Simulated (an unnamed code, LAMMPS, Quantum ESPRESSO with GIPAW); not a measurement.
# 29Si and 17O NMR of a model of silicate glass

Aim: build a small model, relax it by DFT, and compute the NMR parameters of every atom, sorted by its surroundings. The system is a silicate glass of 27 atoms, Si6K6O15.

## (1) A classical quench

A glass has no crystal structure to start from, so one is made by melting and cooling. A pair potential does this in seconds, where DFT would need days.

6 SiO2 and 3 K2O are placed at random in a cube, melted at 4000 K and cooled at 20 K/ps under a pair potential with partial charges, then annealed from 600 K and put through a short minimisation. The parameters are a working set for making starting structures, not a validated force field for this composition.

The input, glass.data:

```
glass

27 atoms
3 atom types

0 7.5770 xlo xhi
0 7.5770 ylo yhi
0 7.5770 zlo zhi

Masses

1 28.085 # Si
2 39.098 # K
3 15.999 # O

Atoms # charge

1 1 2.4000 0.1991 3.3719 4.3534
2 1 2.4000 6.9480 4.8096 0.4082
3 1 2.4000 1.5773 2.8457 7.5760
4 1 2.4000 6.4081 7.1796 2.1545
5 1 2.4000 1.5851 1.8852 4.6486
6 1 2.4000 2.4122 6.1262 0.2884
7 2 0.6000 4.9871 1.1364 7.2072
8 2 0.6000 1.7098 5.2848 2.0768
9 2 0.6000 6.1483 5.7407 5.9001
10 2 0.6000 0.3762 7.5005 0.6231
11 2 0.6000 3.1040 7.1645 5.4121
12 2 0.6000 4.5888 3.2503 1.4033
13 3 -1.2000 0.3647 3.3524 2.3576
14 3 -1.2000 1.0814 1.3131 2.1789
15 3 -1.2000 4.0727 5.7618 2.7958
16 3 -1.2000 3.0404 3.3547 3.0952
17 3 -1.2000 4.3551 5.5367 0.1070
18 3 -1.2000 0.7553 6.7164 3.2196
19 3 -1.2000 5.7946 1.8790 2.0274
20 3 -1.2000 5.7985 3.8554 5.2154
21 3 -1.2000 3.1040 1.5805 0.6294
22 3 -1.2000 4.5692 5.4430 4.9079
23 3 -1.2000 6.3775 4.6472 2.2019
24 3 -1.2000 0.7070 5.3834 5.9099
25 3 -1.2000 2.7556 1.6726 6.2077
26 3 -1.2000 4.3000 3.4073 6.4197
27 3 -1.2000 2.8328 7.0955 2.2170
```

The input, in.glass:

```
units metal
atom_style charge
boundary p p p
read_data glass.data
pair_style hybrid/overlay coul/dsf 0.25 8.0 pedone 5.5
pair_coeff * * coul/dsf
pair_coeff 1 1 pedone 0 1 1 20 # Si-Si
pair_coeff 1 2 pedone 0 1 1 20 # Si-K
pair_coeff 1 3 pedone 0.340554 2.0067 2.1 1 # Si-O
pair_coeff 2 2 pedone 0 1 1 20 # K-K
pair_coeff 2 3 pedone 0.011612 2.062605 3.305308 5 # K-O
pair_coeff 3 3 pedone 0.042395 1.379316 3.618701 22 # O-O
neigh_modify every 1 delay 0 check yes one 4000
minimize 1e-6 1e-6 300 3000
reset_timestep 0
timestep 0.001
velocity all create 4000 6166 mom yes rot yes
thermo_style custom step temp pe press vol density
thermo 5000
fix 1 all nvt temp 4000 4000 0.1
run 20000
unfix 1
timestep 0.002
thermo 7708
dump 1 all custom 18500 quench.dump id type xs ys zs
dump_modify 1 sort id
fix 2 all nvt temp 4000 300 0.1
run 92500
unfix 2
undump 1
thermo 2500
fix 3 all npt temp 600 300 0.1 iso 1.0 1.0 1.0
run 15000
unfix 3
fix 4 all box/relax iso 0.0
minimize 1e-10 1e-8 2000 20000
write_dump all custom final.dump id type xs ys zs modify sort id
```

Started as:

```sh
> lmp -in in.glass -log none -nocite
```

Numbers of over 12 decimals in the logs are rounded to 6 here.

Log:

```text
LAMMPS
  orthogonal box = (0 0 0) to (7.577 7.577 7.577)
  27 atoms
   Step          Temp          E_pair         E_mol          TotEng         Press
         0   0             -158.09218      0             -158.09218      219487.52
       124   0             -348.80947      0             -348.80947     -9279.6779
Minimization stats:
  Stopping criterion = energy tolerance
  Energy initial, next-to-last, final =
     -158.092181119981  -348.809137294018  -348.809471323104
   Step          Temp          PotEng         Press          Volume        Density
         0   4000          -348.80947      23728.778      435.00261      2.4548459
      5000   4145.3864     -335.45837     -6178.7103      435.00261      2.4548459
     10000   3806.6308     -334.52014      35940.634      435.00261      2.4548459
     15000   3952.903      -338.03246      14863.807      435.00261      2.4548459
     20000   4427.6887     -333.94673      63370.283      435.00261      2.4548459
   Step          Temp          PotEng         Press          Volume        Density
     20000   4427.6887     -333.94673      63370.283      435.00261      2.4548459
     23124   2356.921      -332.3377       59944.195      435.00261      2.4548459
     30832   3666.3851     -339.58934      33194.934      435.00261      2.4548459
     38540   2938.6312     -336.00127      58906.154      435.00261      2.4548459
     46248   2938.638      -342.10593      16536.896      435.00261      2.4548459
     53956   2336.8375     -335.89413      18554.636      435.00261      2.4548459
     61664   2929.1913     -340.72129      37067.063      435.00261      2.4548459
     69372   1994.92       -343.73762     -9480.0632      435.00261      2.4548459
     77080   1396.4615     -343.64988     -200.50417      435.00261      2.4548459
     84788   1186.1814     -343.88504     -29555.291      435.00261      2.4548459
     92496   1251.231      -345.95485      21880.639      435.00261      2.4548459
    100204   761.30533     -347.98727     -23626.338      435.00261      2.4548459
    107912   381.83943     -348.27472      2222.3536      435.00261      2.4548459
    112500   373.3637      -349.1317      -8276.016       435.00261      2.4548459
   Step          Temp          PotEng         Press          Volume        Density
    112500   373.3637      -349.1317      -8276.016       435.00261      2.4548459
    115000   569.12106     -347.78759     -14795.19       441.59757      2.4181844
    117500   627.70126     -348.07158      6891.7891      418.05461      2.5543657
    120000   415.38232     -348.35232      3764.7876      414.29192      2.577565
    122500   381.42661     -348.38268      17103.638      424.63927      2.5147565
    125000   361.72011     -348.62418     -4181.0252      428.04458      2.4947503
    127500   218.85516     -349.05606      10394.161      405.65962      2.6324147
WARNING: Energy due to 1 extra global DOFs will be included in minimizer energies
   Step          Temp          PotEng         Press          Volume        Density
    127500   218.85516     -349.05606      10394.161      405.65962      2.6324147
    127517   218.85516     -349.07312      6231.7412      407.01925      2.6236213
Minimization stats:
  Stopping criterion = energy tolerance
  Energy initial, next-to-last, final =
     -349.056059004554  -349.073116268927   -349.07311628388
```

## (2) DFT relaxation

Shieldings move by ppm for hundredths of an ångström, so the atoms must first be relaxed by DFT. Cell and atoms are free.

This step: DFT, PBE, plane waves, PAW, scalar-relativistic, relaxation; PAW set soft_1 (unnamed code).

The input, input.yaml:

```yaml
crystal:
  lattice:
    - [7.4109118719, 0.0, 0.0]
    - [0.0, 7.4109118719, 0.0]
    - [0.0, 0.0, 7.4109118719]
  atoms:
    - { symbol: Si, position: [0.959466, 0.793357, 0.172171] }
    - { symbol: Si, position: [0.793306, 0.543397, 0.894649] }
    - { symbol: Si, position: [0.163586, 0.298309, 0.342948] }
    - { symbol: Si, position: [0.971613, 0.036011, 0.62341] }
    - { symbol: Si, position: [0.95322, 0.180741, 0.003799] }
    - { symbol: Si, position: [0.062174, 0.604483, 0.602522] }
    - { symbol: K, position: [0.531248, 0.961336, 0.275177] }
    - { symbol: K, position: [0.548752, 0.720608, 0.571707] }
    - { symbol: K, position: [0.727937, 0.358984, 0.371542] }
    - { symbol: K, position: [0.32769, 0.516376, 0.059201] }
    - { symbol: K, position: [0.445862, 0.257214, 0.74374] }
    - { symbol: K, position: [0.313903, 0.839897, 0.90444] }
    - { symbol: O, position: [0.860945, 0.530538, 0.684431] }
    - { symbol: O, position: [0.815501, 0.71606, 0.321935] }
    - { symbol: O, position: [0.372985, 0.256871, 0.361657] }
    - { symbol: O, position: [0.153268, 0.849964, 0.206398] }
    - { symbol: O, position: [0.043655, 0.116557, 0.821947] }
    - { symbol: O, position: [0.870097, 0.007741, 0.099074] }
    - { symbol: O, position: [0.047312, 0.822107, 0.615556] }
    - { symbol: O, position: [0.215208, 0.522359, 0.731791] }
    - { symbol: O, position: [0.093209, 0.280059, 0.145722] }
    - { symbol: O, position: [0.76546, 0.040217, 0.624453] }
    - { symbol: O, position: [0.122784, 0.492532, 0.414981] }
    - { symbol: O, position: [0.609704, 0.626946, 0.905075] }
    - { symbol: O, position: [0.045738, 0.160171, 0.470745] }
    - { symbol: O, position: [0.80245, 0.329854, 0.965992] }
    - { symbol: O, position: [0.944574, 0.661861, 0.005787] }
  symmetry: { detect: false }
kpoints:
  mp_grid: { grid: [2, 2, 2] }
scf:
  occupations: { method: fermi_dirac, width: 0.05 }
hamiltonian:
  xc: pbe
  pseudopotentials: { kind: paw, paw: { folder: soft_1 } }
output:
  forces: true
  stress: true
relax:
  f_tol: 0.04
  max_steps: 100
  escape_saddle: false
  cell: { stress_tol: 0.4, fix: [] }
```

Started as:

```sh
> dft run input.yaml --threads 8 --pin off --max-ram 14336MiB --backend cpu --events-out ev --progress --plain --runs-dir out
```

Log:

```text
Engine: dft, aarch64-unknown-linux-gnu
Pseudopotentials: kind: paw
Pseudopotential: Si, paw, valence charge 4, recommended cutoff 420 eV (normal), soft_1/Si.paw
Pseudopotential: K, paw, valence charge 9, recommended cutoff 420 eV (normal), soft_1/K.paw
Pseudopotential: O, paw, valence charge 6, recommended cutoff 420 eV (normal), soft_1/O.paw
Functional definition: PBE
  parameter kappa = 0.804
  parameter beta = 0.066725
  exchange = pbe_x(kappa = kappa, mu = beta*pi^2/3)
  correlation = pbe_c(beta = beta)
Crystal: 27 atoms, lattice volume = 407.019 Å³
Basis set: ecut = 420 eV, 8025 PW (Γ), exchange–correlation on 100×100×100 points (8 copies of the dense FFT grid, shifted against one another)
Bands: 111, of which v1, the nominal top of the filled ones, is band 84 counted from 1 (83 counted from 0)
Symmetry: 1 space group operations
k-points: 8
Non-local potential: Si, projectors of the file, l = 0: 2, l = 1: 2, l = 2: 1
Non-local potential: K, projectors of the file, l = 0: 3, l = 1: 2, l = 2: 2
Non-local potential: O, projectors of the file, l = 0: 2, l = 1: 2, l = 2: 1
PAW form: soft (Blöchl's): semilocal exchange-correlation on the pseudo side does not see the compensation charge
PAW one-centre angular grid: Si, 110 points (default); XC on 64 Gauss nodes
PAW one-centre angular grid: K, 110 points (default); XC on 64 Gauss nodes
PAW one-centre angular grid: O, 110 points (default); XC on 64 Gauss nodes
Initial density: superposition of atomic densities (chi_scale 0.1, normalization cell, long waves kept (reshape's long-wave potential 0.81 eV rms))
Initial wavefunctions: pseudopotential atomic-orbital guess
Functional: x = pbe(κ = 0.804, μ = 0.219515), c = pbe(β = 0.066725)
SCF iter   1: F=—  HF=-21595.219123 eV  |F-HF|=—  |Δ(HF+E_count)|=         —  Δρ=7.51e-2  dr2=4.92e1  ethr=3.10e-3  ⟨swp⟩=8.0  Hψ=4530  notcnv=0  defer=83
preconditioner: auto → Resta (q_TF=auto, 2.354 Å⁻¹)  ε∞=3.9  [insulator: Δε(μ)=0.389 eV  Ē_g=13.588 eV  σ=0.050 eV  W_gap=0.95  n_scr=80 (ndim 8)  ℏωp=23.0 eV  f_vac=0.004  D(μ)=0.33/eV (n_scr^D=0)  ε∞_Penn≈3.9]
SCF iter   2: F=—  HF=-21582.216541 eV  |F-HF|=—  |Δ(HF+E_count)|=    1.30e1  Δρ=3.70e-2  dr2=1.36e1  ethr=3.10e-3  ⟨swp⟩=3.6  Hψ=1823  notcnv=0  defer=155
SCF iter   3: F=—  HF=-21578.010087 eV  |F-HF|=—  |Δ(HF+E_count)|=    4.21e0  Δρ=2.09e-2  dr2=2.33e0  ethr=3.10e-3  ⟨swp⟩=4.6  Hψ=2037  notcnv=0  defer=162
SCF iter   4: F=—  HF=-21577.468916 eV  |F-HF|=—  |Δ(HF+E_count)|=   5.41e-1  Δρ=7.94e-3  dr2=2.55e-1  ethr=1.38e-3  ⟨swp⟩=4.5  Hψ=1488  notcnv=0  defer=165
SCF iter   5: F=—  HF=-21577.451141 eV  |F-HF|=—  |Δ(HF+E_count)|=   1.78e-2  Δρ=2.99e-3  dr2=3.54e-2  ethr=1.52e-4  ⟨swp⟩=4.1  Hψ=1606  notcnv=0  defer=166
SCF iter   6: F=—  HF=-21577.453330 eV  |F-HF|=—  |Δ(HF+E_count)|=   2.19e-3  Δρ=1.33e-3  dr2=6.18e-3  ethr=2.11e-5  ⟨swp⟩=2.4  Hψ=1430  notcnv=0  defer=166
SCF iter   7: F=—  HF=-21577.454776 eV  |F-HF|=—  |Δ(HF+E_count)|=   1.45e-3  Δρ=3.52e-4  dr2=5.76e-4  ethr=3.68e-6  ⟨swp⟩=2.0  Hψ=1299  notcnv=0  defer=165
SCF iter   8: F=—  HF=-21577.455241 eV  |F-HF|=—  |Δ(HF+E_count)|=   4.65e-4  Δρ=2.18e-4  dr2=1.54e-4  ethr=3.43e-7  ⟨swp⟩=2.0  Hψ=1347  notcnv=0  defer=165
SCF iter   9: F=—  HF=-21577.455287 eV  |F-HF|=—  |Δ(HF+E_count)|=   4.58e-5  Δρ=4.46e-5  dr2=1.11e-5  ethr=9.15e-8  ⟨swp⟩=2.0  Hψ=1335  notcnv=0  defer=165
SCF iter  10: F=—  HF=-21577.454704 eV  |F-HF|=—  |Δ(HF+E_count)|=   5.83e-4  Δρ=2.50e-5  dr2=2.30e-6  ethr=6.58e-9  ⟨swp⟩=2.0  Hψ=1507  notcnv=0  defer=165
SCF iter  11: F=—  HF=-21577.454705 eV  |F-HF|=—  |Δ(HF+E_count)|=   4.93e-7  Δρ=1.07e-5  dr2=4.45e-7  ethr=1.37e-9  ⟨swp⟩=2.0  Hψ=1327  notcnv=0  defer=165
SCF iter  12: F=-21577.454705 eV  HF=-21577.454705 eV  |F-HF|=2.50e-8  |Δ(HF+E_count)|=   1.69e-7  Δρ=3.50e-6  dr2=6.19e-8  ethr=5.95e-11  ⟨swp⟩=5.0  Hψ=2933  notcnv=0
[...]
SCF converged after 4 iterations
Free energy (F): -21580.986054 eV
Harris-Foulkes:  -21580.986054 eV  (|F-HF|=8.78e-9)
Internal energy: -21580.986054 eV  (E = F + TS)
E sigma→0 (E₀):  -21580.986054 eV
Fermi energy:    5.855902 eV
--- Per-component energies (eV) ---
  E_band       = -920.143227
  E_kinetic    = 4364.767694
  E_local      = -10370.026468  (includes V_loc(G=0)·N_el)
  E_nonlocal   = 989.413384
  E_hartree    = 3806.139688
  E_xc         = -2241.151045
  E_vxc        = -2670.451964  (∫ρ·V_xc dr)
  E_paw        = -10210.911149  (= ΣΔE_a)
  E_vpaw       = -846.136154  (= ΣTr[D̂ρ^β])
  E_aug_tail   = 0.012022  (compensation charges beyond the density's cutoff)
  E_ewald      = -7919.230180
  E_smearing   = -0.000000  (= −TS)
  E_closure    = -0.000000  (closes the sum)
  Σ components = -21580.986054   (vs F -21580.986054, Δ=0.00e0)
--- Forces (eV/Å), atoms counted from 1 ---
  atom   1  Si    -0.00062673    -0.01034190     0.01190464
  atom   2  Si     0.02761479     0.00910305     0.03777062
  atom   3  Si    -0.00824094     0.00838004    -0.00425491
  atom   4  Si     0.01258091     0.00176198     0.01657123
  atom   5  Si    -0.00239419     0.00716155     0.01316227
  atom   6  Si    -0.00032634    -0.00874047     0.01361825
  atom   7  K     -0.01082847     0.01086755     0.00005983
  atom   8  K     -0.00530131     0.00003523     0.01087825
  atom   9  K      0.00306359    -0.00490109    -0.00805000
  atom  10  K      0.00015131     0.00657767    -0.00808953
  atom  11  K     -0.00346968     0.00184102     0.00743684
  atom  12  K      0.00397824    -0.00223302     0.00271024
  atom  13  O     -0.00138588    -0.00440261    -0.02643938
  atom  14  O     -0.00563974    -0.00207098    -0.00336689
[...]
atom  23  O      0.00602141     0.00436265    -0.00650807
  atom  24  O     -0.00060773    -0.00098883    -0.00625913
  atom  25  O     -0.00104396    -0.00718829     0.00348477
  atom  26  O     -0.01148754    -0.00686344    -0.01376590
  atom  27  O     -0.01355064    -0.00732789    -0.00027015
  max |Σ_I F_I| component: 5.03e-5 eV/Å
--- Stress (GPa, compression-positive) ---
       -0.040590      -0.066105       0.046042
       -0.066106       0.016481      -0.068637
        0.046041      -0.068636       0.072109
  P = ⅓ Tr σ = 0.0160 GPa (0.160 kbar)
--- Relaxed structure (20 steps of the walk, 18 accepted, 2 SCFs on fresh bases) ---
  F+E_penalty+E_count = -21580.98605442 eV   max|allowed force component| = 3.777e-2 eV/Å   (the final SCF, on the basis selected at the relaxed cell)
  cell:  # Å, volume = 423.2353 Å³
    - [7.045588, -0.207461, 0.213230]
    - [-0.207461, 7.577951, -0.330777]
    - [0.213230, -0.330777, 7.953829]
  atoms:
    - { symbol: Si, position: [0.932314, 0.813751, 0.162116] }
    - { symbol: Si, position: [0.803114, 0.513998, 0.899562] }
    - { symbol: Si, position: [0.162307, 0.280876, 0.361069] }
    - { symbol: Si, position: [0.958065, 0.021593, 0.639521] }
    - { symbol: Si, position: [0.953035, 0.155636, 0.00625844] }
    - { symbol: Si, position: [0.082353, 0.604771, 0.606223] }
    - { symbol: K, position: [0.488471, 0.960388, 0.316308] }
    - { symbol: K, position: [0.624145, 0.706615, 0.597731] }
    - { symbol: K, position: [0.729758, 0.412237, 0.299628] }
    - { symbol: K, position: [0.289252, 0.546726, 0.101840] }
    - { symbol: K, position: [0.444974, 0.289257, 0.702082] }
    - { symbol: K, position: [0.360584, 0.878001, 0.894886] }
    - { symbol: O, position: [0.891156, 0.505423, 0.700623] }
    - { symbol: O, position: [0.772883, 0.751927, 0.299569] }
    - { symbol: O, position: [0.388510, 0.286444, 0.354298] }
    - { symbol: O, position: [0.153754, 0.866383, 0.188679] }
    - { symbol: O, position: [0.071378, 0.098439, 0.823864] }
    - { symbol: O, position: [0.829622, -0.013725, 0.076016] }
    - { symbol: O, position: [0.031610, 0.816485, 0.598666] }
    - { symbol: O, position: [0.278286, 0.595837, 0.691471] }
    - { symbol: O, position: [0.084617, 0.245161, 0.162075] }
    - { symbol: O, position: [0.733428, 0.034898, 0.659754] }
    - { symbol: O, position: [0.081896, 0.484162, 0.417291] }
    - { symbol: O, position: [0.587920, 0.564423, 0.909715] }
    - { symbol: O, position: [0.064194, 0.144153, 0.494645] }
    - { symbol: O, position: [0.813139, 0.312693, 0.971455] }
    - { symbol: O, position: [0.950883, 0.647998, 0.00550429] }
```

Run time: 70 s. Hardware: 8 threads of Arm Neoverse V1, shared host; peak memory 1.8 GiB.

The steps of the relaxation:

| step | energy less that of the first step (eV) | largest force component (eV/Å) | pressure (GPa) | volume (Å³) |
| --- | --- | --- | --- | --- |
| 1 | 0.0000 | 4.6943 | 7.44 | 407.02 |
| 2 | -1.9791 | 2.6072 | 4.86 | 403.75 |
| 3 | -2.9224 | 1.0692 | 0.96 | 414.22 |
| 4 | -3.2138 | 0.6615 | 0.24 | 419.37 |
| 5 | -3.3338 | 0.4150 | -0.27 | 421.05 |
| 6 | -3.3386 | 0.4439 | 0.34 | 419.75 |
| 7 | -3.3901 | 0.1787 | 0.04 | 420.87 |
| 8 | -3.3910 | 0.1362 | -0.09 | 421.04 |
| 9 | -3.4054 | 0.1016 | -0.03 | 420.83 |
| 10 | -3.4078 | 0.0658 | 0.02 | 420.66 |
| 11 | -3.4078 | 0.0887 | -0.01 | 420.59 |
| 12 | -3.4092 | 0.0139 | 0.01 | 420.73 |
| 13* | -3.4948 | 0.0140 | 0.31 | 420.73 |
| 14 | -3.5055 | 0.0859 | 0.00 | 423.13 |
| 15 | -3.5100 | 0.1039 | -0.10 | 423.83 |
| 16 | -3.5116 | 0.1446 | 0.15 | 422.83 |
| 17 | -3.5165 | 0.0691 | -0.01 | 423.81 |
| 18 | -3.5170 | 0.0648 | -0.01 | 423.18 |
| 19 | -3.5189 | 0.0242 | -0.01 | 423.54 |
| 20 | -3.5196 | 0.0441 | -0.01 | 423.35 |
| 21 | -3.5203 | 0.0380 | -0.01 | 423.24 |
| 22* | -3.5313 | 0.0378 | 0.02 | 423.24 |

Relaxation steps marked * repeat the geometry before them on a plane-wave basis chosen anew for their cell, so energy and pressure can jump there. Relaxation steps 11, 18 were tried and not accepted.

| cell as run | before | after | change |
| --- | --- | --- | --- |
| a (Å) | 7.411 | 7.052 | -4.8 % |
| b (Å) | 7.411 | 7.588 | +2.4 % |
| c (Å) | 7.411 | 7.964 | +7.5 % |
| α (°) | 90.00 | 94.92 | +5.5 % |
| β (°) | 90.00 | 86.66 | -3.7 % |
| γ (°) | 90.00 | 93.33 | +3.7 % |
| volume (Å³/atom) | 15.07 | 15.68 | +4.0 % |

The atoms that moved most (Å, as changes of fractional coordinates times the final cell):

| atom | dx | dy | dz | length |
| --- | --- | --- | --- | --- |
| O20 | 0.421 | 0.557 | -0.332 | 0.773 |
| K9 | -0.014 | 0.427 | -0.589 | 0.728 |
| K8 | 0.540 | -0.130 | 0.228 | 0.600 |
| O24 | -0.140 | -0.471 | 0.053 | 0.494 |
| K10 | -0.268 | 0.224 | 0.321 | 0.474 |
| O14 | -0.312 | 0.288 | -0.199 | 0.469 |
| K12 | 0.319 | 0.282 | -0.079 | 0.433 |
| K7 | -0.292 | -0.012 | 0.318 | 0.432 |

Final coordinates:

```cif
data_structure
_symmetry_space_group_name_H-M 'P 1'
_symmetry_Int_Tables_number 1
_cell_length_a 7.0519
_cell_length_b 7.5880
_cell_length_c 7.9636
_cell_angle_alpha 94.919
_cell_angle_beta 86.665
_cell_angle_gamma 93.326
_cell_volume 423.24
loop_
_atom_site_label
_atom_site_type_symbol
_atom_site_fract_x
_atom_site_fract_y
_atom_site_fract_z
_atom_site_occupancy
Si1 Si 0.93231 0.81375 0.16212 1
Si2 Si 0.80311 0.51400 0.89956 1
Si3 Si 0.16231 0.28088 0.36107 1
Si4 Si 0.95807 0.02159 0.63952 1
Si5 Si 0.95303 0.15564 0.00626 1
Si6 Si 0.08235 0.60477 0.60622 1
K7 K 0.48847 0.96039 0.31631 1
K8 K 0.62414 0.70662 0.59773 1
K9 K 0.72976 0.41224 0.29963 1
K10 K 0.28925 0.54673 0.10184 1
K11 K 0.44497 0.28926 0.70208 1
K12 K 0.36058 0.87800 0.89489 1
O13 O 0.89116 0.50542 0.70062 1
O14 O 0.77288 0.75193 0.29957 1
O15 O 0.38851 0.28644 0.35430 1
O16 O 0.15375 0.86638 0.18868 1
O17 O 0.07138 0.09844 0.82386 1
O18 O 0.82962 0.98628 0.07602 1
O19 O 0.03161 0.81649 0.59867 1
O20 O 0.27829 0.59584 0.69147 1
O21 O 0.08462 0.24516 0.16208 1
O22 O 0.73343 0.03490 0.65975 1
O23 O 0.08190 0.48416 0.41729 1
O24 O 0.58792 0.56442 0.90972 1
O25 O 0.06419 0.14415 0.49464 1
O26 O 0.81314 0.31269 0.97146 1
O27 O 0.95088 0.64800 0.00550 1
```

[end of part 1 of 3]

[Banner, clock, file and message-heading lines were taken out of the pw.x and gipaw.x logs.]

[Logs are printed without paths, hosts, clocks, repeated set-up lines and the standing remarks that a program may print on its own settings, such as how far it seeks lower states.]

[Hosts, paths, dates, database ids (printed as entryN), source tags and the programs' standing remarks are cut or masked in the printed files.]

[Where a shifted k mesh is named, it is that of the shielding runs; field gradients and relaxations by the unnamed code can have run on the unshifted mesh.]

[This study's Quantum ESPRESSO runs used a patched development version (8.0dev).]
